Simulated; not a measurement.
# Simulated STM of Pt(110) with every second atom of each close-packed row removed, part 2 of 3

What would an STM show on Pt(110) with every second atom of each close-packed row removed at several biases?

Plane-wave DFT, r2SCAN, built-in PAW (the session's first sound run).

So far, work function, upper face (eV): step 2 (relaxation) 5.06.

## (3) Images and spectra

This step: plane-wave DFT, r2SCAN, built-in PAW; Tersoff-Hamann images.

In the Tersoff-Hamann model the current follows the density of the states between the Fermi level and the bias, at the tip's place. That density is a faint tail, so the mesh is dense, empty bands are added and converged tightly, and narrow windows give the spectrum.

The input, input.yaml:

```yaml
crystal:
  lattice:
    - [3.92, 0.0, 0.0]
    - [0.0, 5.5437171645, 0.0]
    - [0.0, 0.0, 22.5437171645]
  atoms:
    - { symbol: Pt, position: [0.0, 0.0, 0.3770451846] }
    - { symbol: Pt, position: [0.0, 0.5, 0.3770451846] }
    - { symbol: Pt, position: [0.5, 0.25, 0.4385225923] }
    - { symbol: Pt, position: [0.5, 0.75, 0.4385225923] }
    - { symbol: Pt, position: [0.0, 0.0, 0.496635019] }
    - { symbol: Pt, position: [0.0, 0.5, 0.5069750656] }
    - { symbol: Pt, position: [0.5, 0.2560207069, 0.5648691251] }
    - { symbol: Pt, position: [0.5, 0.7439792931, 0.5648691251] }
    - { symbol: Pt, position: [0.0, 0.0, 0.6127372604] }
kpoints:
  mp_grid: { grid: [16, 12, 1] }
hamiltonian:
  xc: r2scan
scf:
  occupations: { method: fermi_dirac, width: 0.05 }
  convergence: { dr2_threshold: 1.0e-09 }
  n_extra_bands: 20
efield:
  axis: 3
  dipole_correction: true
  ramp_position: 0.97
  ramp_width: 0.06
output:
  band_densities:
    - { e_range: [-0.1, 0] }
    - { e_range: [-0.5, 0] }
    - { e_range: [-1.0, 0] }
    - { e_range: [0, 0.1] }
    - { e_range: [0, 0.5] }
    - { e_range: [0, 1.0] }
    - { e_range: [-2.0, -1.8] }
    - { e_range: [-1.8, -1.6] }
    - { e_range: [-1.6, -1.4] }
    - { e_range: [-1.4, -1.2] }
    - { e_range: [-1.2, -1.0] }
    - { e_range: [-1.0, -0.8] }
    - { e_range: [-0.8, -0.6] }
    - { e_range: [-0.6, -0.4] }
    - { e_range: [-0.4, -0.2] }
    - { e_range: [-0.2, 0.0] }
    - { e_range: [0.0, 0.2] }
    - { e_range: [0.2, 0.4] }
    - { e_range: [0.4, 0.6] }
    - { e_range: [0.6, 0.8] }
    - { e_range: [0.8, 1.0] }
    - { e_range: [1.0, 1.2] }
    - { e_range: [1.2, 1.4] }
    - { e_range: [1.4, 1.6] }
    - { e_range: [1.6, 1.8] }
    - { e_range: [1.8, 2.0] }
  band_residual_tolerance: 0.0001
  dos: { projected: true, e_range: [-5, 4] }
  write_potential: true
  write_density: true
  volumetric_format: npy
```

Run with:

```
$ dft run input.yaml --threads 4 --pin off --max-ram 6144MiB --backend cpu --events-out ev --progress --plain --runs-dir out
```

Numbers of over 12 decimals in the logs are rounded to 6 here.

The log of the run:

```text
[...]
Crystal: 9 atoms, lattice volume = 489.906 Å³
Basis set: ecut = 500 eV, 12461 PW (Γ), exchange–correlation on 120×180×720 points (64 copies of the dense FFT grid, shifted against one another)
Bands: 101, of which v1, the nominal top of the filled ones, is band 81 counted from 1 (80 counted from 0)
Symmetry: 4 space group operations
[...]
k-points: 63 of 192
[...]
SCF iter   1: F=—  HF=-112825.191321 eV  |F-HF|=—  |Δ(HF+E_count)|=         —  Δρ=1.14e-2  dr2=1.25e0  dr2_τ=1.50e-1  ethr=1.77e-3  p=-0.004 e·Å  D=-1.63e-3 V/Å  ΔV_dip=0.04 eV  dr2_dipole=2.32e-1  V_vac-E_F(+/−)=5.54/5.51 eV  ⟨swp⟩=8.0  Hψ=27414  notcnv=0  defer=279
[...]
SCF iter  18: F=-112825.203094 eV  HF=-112825.203094 eV  |F-HF|=3.06e-10  |Δ(HF+E_count)|=   1.31e-9  Δρ=1.62e-7  dr2=3.42e-10  dr2_τ=1.87e-11  ethr=1.00e-12  p=0.025 e·Å  D=9.19e-3 V/Å  ΔV_dip=-0.21 eV  dr2_dipole=1.02e-11  V_vac-E_F(+/−)=5.05/5.25 eV  ⟨swp⟩=8.4  Hψ=20187  notcnv=0
SCF 1 converged in 18 iterations: F = -112825.203094 eV  dr2 = 3.42e-10
[...]
SCF converged after 18 iterations
[...]
Free energy (F): -112825.203094 eV
[...]
Internal energy: -112825.086307 eV  (E = F + TS)
E sigma→0 (E₀):  -112825.144701 eV
Entropy (-TS):   -0.116787 eV (-12.976 meV/atom)
Fermi energy:    2.596160 eV
Dipole field:    D = 0.009191 V/Å  (p = 0.024882 e·Å, saw-weighted, corrected)
Work function:   Φ+ = 5.0467 eV   Φ− = 5.2539 eV
[...]
--- Band table (eV; the first three rows and the last of 63) ---
  k-point 0: bands = [... 77 lower, 2.4356, 2.4912, 2.5155, 2.7539, 2.9073, 2.9719, 3.6564, 4.4435, ... 16 higher]
  k-point 1: bands = [... 77 lower, 2.4272, 2.4928, 2.5047, 2.7690, 2.9083, 2.9322, 3.6099, 4.0339, ... 16 higher]
  k-point 2: bands = [... 77 lower, 2.2656, 2.4337, 2.5673, 2.8060, 2.8340, 2.8911, 3.3970, 3.4469, ... 16 higher]
  k-point 62: bands = [... 77 lower, 1.7641, 1.8984, 2.0362, 2.4960, 2.8922, 2.9025, 3.0857, 3.2242, ... 16 higher]
--- Band densities, each state counted as filled ---
  window                                       electrons  max residual (eV)  cut levels
  e_range: [-0.1, 0]                            1.322917             2.3e-6           0
  e_range: [-0.5, 0]                            7.604167             2.8e-6           0
  e_range: [-1, 0]                             16.552083             2.8e-6           0
  e_range: [0, 0.1]                             1.312500             3.3e-6           0
  e_range: [0, 0.5]                             5.250000             7.7e-6           0
  e_range: [0, 1]                               7.625000             4.2e-5           0
  e_range: [-2, -1.8]                           2.760417             9.9e-7           0
  e_range: [-1.8, -1.6]                         2.895833             2.4e-6           0
  e_range: [-1.6, -1.4]                         3.291667             2.6e-6           0
  e_range: [-1.4, -1.2]                         3.062500             2.4e-6           0
  e_range: [-1.2, -1]                           2.770833             2.6e-6           0
  e_range: [-1, -0.8]                           3.062500             2.7e-6           0
  e_range: [-0.8, -0.6]                         3.916667             2.4e-6           0
  e_range: [-0.6, -0.4]                         3.770833             2.8e-6           0
  e_range: [-0.4, -0.2]                         3.083333             2.3e-6           0
  e_range: [-0.2, 0]                            2.718750             2.4e-6           0
  e_range: [0, 0.2]                             3.114583             3.8e-6           0
  e_range: [0.2, 0.4]                           1.729167             7.7e-6           0
  e_range: [0.4, 0.6]                           1.052083             4.2e-5           0
  e_range: [0.6, 0.8]                           0.958333             4.2e-5           0
  e_range: [0.8, 1]                             0.770833             3.9e-5           0
  e_range: [1, 1.2]                             0.479167             1.8e-5           0
  e_range: [1.2, 1.4]                           0.489583             6.9e-6           0
  e_range: [1.4, 1.6]                           0.666667             4.7e-6           0
  e_range: [1.6, 1.8]                           0.520833             5.0e-6           0
  e_range: [1.8, 2]                             0.364583             6.7e-6           0
```

Run time: 3.3 min. Hardware: 4 threads of AMD EPYC 9R14 (Zen 4), shared host; peak memory 4.9 GiB; 13 min of CPU time.

This step gave:

| Property | Result |
| --- | --- |
| energy at zero smearing | -112825.1447 eV |
| work function, upper face | 5.047 eV |
| work function, lower face | 5.254 eV |
| dipole along the normal | 0.02488 e·Å |
| decay constant at -0.1 V | 1.390 Å⁻¹ |
| decay constant at -0.5 V | 1.384 Å⁻¹ |
| decay constant at -1 V | 1.363 Å⁻¹ |
| decay constant at +0.1 V | 1.355 Å⁻¹ |
| decay constant at +0.5 V | 1.184 Å⁻¹ |
| decay constant at +1 V | 1.167 Å⁻¹ |
| step between the vacuum levels | -0.2072 eV |

Tip height over the top atom over a1 and a2. Constant current at the density 1.092e-06 e/Å^3, sample bias +0.1 V.

Values in Å, 12 rows by 16 columns, each cell a mean:
```
4.39 4.37 4.34 4.29 4.21 4.13 4.03 3.96 3.94 3.99 4.08 4.17 4.25 4.31 4.36 4.38
4.32 4.31 4.27 4.22 4.15 4.06 3.97 3.89 3.87 3.92 4.01 4.10 4.18 4.25 4.29 4.32
4.19 4.18 4.14 4.09 4.01 3.93 3.83 3.75 3.73 3.78 3.87 3.97 4.05 4.12 4.16 4.19
3.99 3.97 3.94 3.88 3.80 3.71 3.62 3.54 3.52 3.57 3.66 3.76 3.84 3.91 3.95 3.98
3.70 3.68 3.64 3.59 3.51 3.42 3.33 3.27 3.25 3.29 3.37 3.46 3.55 3.61 3.66 3.69
3.41 3.40 3.36 3.31 3.24 3.17 3.10 3.05 3.04 3.07 3.13 3.20 3.27 3.34 3.38 3.41
3.47 3.45 3.42 3.36 3.29 3.21 3.14 3.09 3.08 3.11 3.17 3.25 3.33 3.39 3.44 3.46
3.78 3.76 3.73 3.67 3.59 3.50 3.41 3.34 3.32 3.37 3.45 3.55 3.63 3.70 3.75 3.77
4.05 4.03 4.00 3.94 3.87 3.78 3.68 3.60 3.58 3.63 3.72 3.82 3.90 3.97 4.02 4.04
4.23 4.22 4.18 4.13 4.06 3.97 3.87 3.79 3.77 3.83 3.92 4.01 4.09 4.16 4.20 4.23
4.35 4.33 4.30 4.24 4.17 4.08 3.99 3.91 3.89 3.94 4.03 4.13 4.21 4.27 4.32 4.34
4.39 4.38 4.34 4.29 4.22 4.13 4.04 3.96 3.94 3.99 4.08 4.18 4.26 4.32 4.36 4.39
```
Columns: a1 from 0 to 0.967; rows upwards: a2 from 0 to 0.978.

Tip height over the top atom over a1 and a2. Constant current at the density 6.839e-07 e/Å^3, sample bias -0.1 V.

Values in Å, 12 rows by 16 columns, each cell a mean:
```
4.37 4.35 4.32 4.27 4.21 4.13 4.04 3.98 3.96 4.00 4.08 4.17 4.24 4.30 4.34 4.36
4.31 4.29 4.26 4.21 4.14 4.06 3.98 3.92 3.90 3.94 4.02 4.10 4.18 4.24 4.28 4.30
4.18 4.16 4.13 4.08 4.02 3.94 3.86 3.79 3.78 3.82 3.89 3.98 4.05 4.11 4.15 4.17
3.98 3.96 3.93 3.88 3.82 3.74 3.67 3.61 3.59 3.63 3.70 3.78 3.85 3.91 3.95 3.97
3.69 3.68 3.65 3.61 3.55 3.49 3.43 3.38 3.37 3.40 3.45 3.52 3.58 3.63 3.67 3.69
3.42 3.42 3.39 3.36 3.32 3.28 3.24 3.21 3.20 3.22 3.25 3.30 3.34 3.38 3.40 3.42
3.48 3.47 3.44 3.41 3.36 3.32 3.27 3.24 3.23 3.25 3.29 3.34 3.38 3.43 3.46 3.47
3.77 3.76 3.73 3.69 3.63 3.56 3.49 3.44 3.43 3.46 3.52 3.59 3.66 3.71 3.75 3.77
4.04 4.02 3.99 3.94 3.88 3.80 3.72 3.66 3.65 3.69 3.76 3.84 3.91 3.97 4.01 4.03
4.22 4.20 4.17 4.12 4.06 3.98 3.90 3.83 3.82 3.86 3.93 4.02 4.09 4.15 4.19 4.21
4.33 4.31 4.28 4.23 4.17 4.09 4.00 3.94 3.92 3.96 4.04 4.13 4.20 4.26 4.30 4.32
4.37 4.36 4.33 4.28 4.21 4.13 4.05 3.98 3.97 4.01 4.09 4.17 4.25 4.30 4.35 4.37
```
Columns: a1 from 0 to 0.967; rows upwards: a2 from 0 to 0.978.

Tip height over the top atom over a1 and a2. Constant current at the density 2.050e-06 e/Å^3, sample bias -0.5 V.

Ten even steps from '_' (3.42 Å) to '@' (4.28 Å):
```
@@@@@@@@@@@@@@@@@@%%%%%%%%%%######%%%%%%%%%%@@@@@@@@@@@@@@@@
@@@@@@@@@@@@@@@@%%%%%%%%##############%%%%%%%%@@@@@@@@@@@@@@
@@@@@@@@@@@@%%%%%%%%%%##################%%%%%%%%%%@@@@@@@@@@
@@@@%%%%%%%%%%%%%%##########******##########%%%%%%%%%%%%%%@@
%%%%%%%%%%##########**********************##########%%%%%%%%
############**********++++++++++++++++++**********##########
************++++++++++==================++++++++++**********
++++++++++==========----------------------==========++++++++
====--------------::::::::::::..::::::::::::--------------==
::::::::::::::............__________............::::::::::::
................______________________________..............
............______________________________________..........
::::::..............______________________..............::::
----------::::::::::::..................::::::::::::--------
==============----------::::::::::::::----------============
++++++++++++++++==========----------==========++++++++++++++
######************++++++++==========++++++++************####
################**********++++++++++**********##############
%%%%%%%%%%%%%%##########**************##########%%%%%%%%%%%%
@@@@@@@@@@%%%%%%%%%%######################%%%%%%%%%%@@@@@@@@
@@@@@@@@@@@@@@%%%%%%%%%%##############%%%%%%%%%%@@@@@@@@@@@@
@@@@@@@@@@@@@@@@%%%%%%%%%%##########%%%%%%%%%%@@@@@@@@@@@@@@
@@@@@@@@@@@@@@@@@@%%%%%%%%%%######%%%%%%%%%%@@@@@@@@@@@@@@@@
```
Columns: a1 from 0 to 0.967; rows upwards: a2 from 0 to 0.978.

Tip height over the top atom over a1 and a2. Constant current at the density 2.663e-04 e/Å^3, sample bias -1 V.

Ten even steps from '_' (1.74 Å) to '@' (2.86 Å):
```
@@@@@@@@@@@@@@@@%%%%%%######******######%%%%%%@@@@@@@@@@@@@@
@@@@@@@@@@@@@@%%%%%%######**********######%%%%%%@@@@@@@@@@@@
@@@@@@@@@@@@%%%%%%######**************######%%%%%%@@@@@@@@@@
@@%%%%%%%%%%%%%%######******++++++******######%%%%%%%%%%%%%%
%%%%%%%%%%########******++++++++++++++******########%%%%%%%%
##########********++++++==============++++++********########
**********++++++++==========------==========++++++++********
++================--------------------------================
--------------::::::::::::::::::::::::::::::::::------------
............................................................
__________________..........................________________
____________________......................__________________
______..................................................____
::::::::::::::::::::::::::::::::::::::::::::::::::::::::::::
========----------------::::::::::::::----------------======
++++++++++++++========------------------========++++++++++++
**************++++++++==================++++++++************
##############******++++++++======++++++++******############
%%%%%%%%%%%%########******++++++++++******########%%%%%%%%%%
@@@@@@@@%%%%%%%%%%####******************####%%%%%%%%%%@@@@@@
@@@@@@@@@@@@%%%%%%%%######**********######%%%%%%%%@@@@@@@@@@
@@@@@@@@@@@@@@%%%%%%%%####**********####%%%%%%%%@@@@@@@@@@@@
@@@@@@@@@@@@@@@@%%%%%%######******######%%%%%%@@@@@@@@@@@@@@
```
Columns: a1 from 0 to 0.967; rows upwards: a2 from 0 to 0.978.

Density over a1 and a2. Constant height 4 Å over the top atom, sample bias -0.1 V.

Values in units of 1e-6 e/Å³, 12 rows by 16 columns, each cell a mean:
```
2.0 2.0 1.8 1.5 1.2 1.0 0.8 0.6 0.6 0.7 0.9 1.1 1.4 1.6 1.9 2.0
1.7 1.6 1.5 1.3 1.0 0.8 0.7 0.5 0.5 0.6 0.7 0.9 1.1 1.4 1.5 1.7
1.1 1.1 1.0 0.9 0.7 0.6 0.5 0.4 0.4 0.4 0.5 0.6 0.8 0.9 1.1 1.1
0.7 0.6 0.6 0.5 0.4 0.4 0.3 0.3 0.3 0.3 0.3 0.4 0.5 0.5 0.6 0.7
0.3 0.3 0.3 0.3 0.2 0.2 0.2 0.2 0.2 0.2 0.2 0.2 0.3 0.3 0.3 0.3
0.2 0.2 0.2 0.2 0.1 0.1 0.1 0.1 0.1 0.1 0.1 0.1 0.2 0.2 0.2 0.2
0.2 0.2 0.2 0.2 0.2 0.1 0.1 0.1 0.1 0.1 0.1 0.2 0.2 0.2 0.2 0.2
0.4 0.4 0.4 0.3 0.3 0.2 0.2 0.2 0.2 0.2 0.2 0.3 0.3 0.3 0.4 0.4
0.8 0.7 0.7 0.6 0.5 0.4 0.3 0.3 0.3 0.3 0.4 0.5 0.6 0.6 0.7 0.8
1.3 1.2 1.1 1.0 0.8 0.7 0.5 0.4 0.4 0.5 0.6 0.7 0.9 1.1 1.2 1.3
1.8 1.7 1.6 1.3 1.1 0.9 0.7 0.6 0.6 0.6 0.8 1.0 1.2 1.5 1.6 1.8
2.1 2.0 1.8 1.6 1.3 1.0 0.8 0.7 0.6 0.7 0.9 1.1 1.4 1.7 1.9 2.1
```
Columns: a1 from 0 to 0.967; rows upwards: a2 from 0 to 0.978.

The local density of states 4 A over the top atom by energy, zero at the Fermi level; values in e/(Å³ eV):

```csv
energy (eV),mean over the cell,over Pt (atom 9)
-1.90,1.0e-6,1.8e-6
-1.70,2.1e-6,3.9e-6
-1.50,3.2e-6,5.4e-6
-1.30,5.1e-6,9.7e-6
-1.10,7.4e-6,1.4e-5
-0.90,4.8e-6,8.1e-6
-0.70,4.6e-6,9.4e-6
-0.50,3.2e-6,5.6e-6
-0.30,3.6e-6,6.0e-6
-0.10,5.0e-6,1.4e-5
-0.05,6.8e-6,2.1e-5
0.05,1.1e-5,3.5e-5
0.10,1.4e-5,3.7e-5
0.30,3.9e-5,7.3e-5
0.50,3.0e-5,5.8e-5
0.70,2.9e-5,5.2e-5
0.90,2.0e-5,3.9e-5
1.10,1.6e-5,2.7e-5
1.30,1.3e-5,2.1e-5
1.50,1.4e-5,2.4e-5
1.70,1.4e-5,2.4e-5
1.90,1.4e-5,2.6e-5
```

States from -0.1 to 0 eV. Planar mean of the window's density against height over the top atom:

```csv
height over the top atom (Å),planar mean of the window's density (e/Å³)
1.50,6.3e-4
1.75,3.3e-4
2.00,1.7e-4
2.25,8.8e-5
2.50,4.4e-5
2.75,2.2e-5
3.00,1.1e-5
3.25,5.5e-6
3.50,2.8e-6
3.75,1.4e-6
4.00,6.8e-7
4.25,3.4e-7
4.50,1.7e-7
4.75,8.6e-8
5.00,4.3e-8
5.25,2.2e-8
5.50,1.1e-8
5.75,5.6e-9
6.00,2.9e-9
6.25,1.5e-9
6.50,7.5e-10
6.75,3.9e-10
7.00,2.1e-10
```

Projected DOS per atom over height of the atomic layer and energy from the Fermi level. Layers: Pt2 Pt2 Pt2 Pt2 Pt from below.

Values in states/eV, 22 rows by 5 columns, each cell a mean:
```
0.16 0.15 0.13 0.18 0.17
0.22 0.24 0.22 0.24 0.32
0.18 0.18 0.14 0.17 0.20
0.31 0.34 0.23 0.25 0.30
0.20 0.23 0.17 0.18 0.16
0.26 0.25 0.25 0.23 0.22
0.27 0.22 0.25 0.23 0.19
0.37 0.32 0.41 0.46 0.58
0.53 0.48 0.60 0.66 0.89
1.76 1.63 1.56 1.18 1.36
2.14 1.49 1.32 1.86 1.94
2.64 1.74 1.18 2.34 2.17
1.94 1.29 1.06 1.92 2.32
1.97 1.41 1.49 1.63 2.72
2.14 1.12 1.44 1.36 1.85
2.06 0.93 1.29 1.13 1.76
1.65 1.32 1.32 1.50 1.88
1.79 1.70 1.46 1.72 1.44
1.74 1.54 1.51 1.73 1.65
1.34 1.66 1.27 1.54 1.69
1.39 2.10 1.39 1.62 1.33
0.63 1.37 1.03 1.23 0.81
```
Columns: height of the atomic layer (Å) from 8.5 to 13.8 (not evenly spaced); rows upwards: energy from the Fermi level (eV) from -4.97 to 3.92.

Band density in the cb plane at fractional x = 0.000, with atoms of Pt within 0.2 Å of it.

Ten steps, logarithmic in the rise over the least value, from '0' (0.00 × 1e-2 Å⁻³) to '9' (8.76 × 1e-2 Å⁻³), each cell a mean:
```
00000000001247888862588888437888864210000000
00000000000134688641356665214687653200000000
00000000000112355320123442101354332100000000
00000000000011223210001221000122211000000000
00000000000013455420013443100000000000000000
00000000000124788741135665310000000000000000
00000000000135789752146776410000000000000000
00000000000136789752146776510000000000000000
00000000000135789751136776410000000000000000
00000000000124577531124554200000000000000000
00000000000012333210001222100011110000000000
00000000000011233210012321000233221000000000
00000000000123577531245654113576542100000000
00000000001246788752477777326787764210000000
00000000001257889962599999438988974210000000
```
Columns run along c (16.0 Å, from fractional 0.12 to 0.83 of the cell), rows up along b (5.5 Å). Atoms in or near the plane, at fractional coordinates: Pt at (0.38, 0.00), Pt at (0.38, 0.50), Pt at (0.50, 0.00), Pt at (0.51, 0.50), Pt at (0.61, 0.00).

(Part 2 of 3 ends here.)

[Logs are printed without paths, hosts, clocks, repeated set-up lines and the standing remarks that a program may print on its own settings, such as how far it seeks lower states.]

[Hosts, paths, dates, database ids (printed as entryN), source tags and the programs' standing remarks are cut or masked in the printed files.]
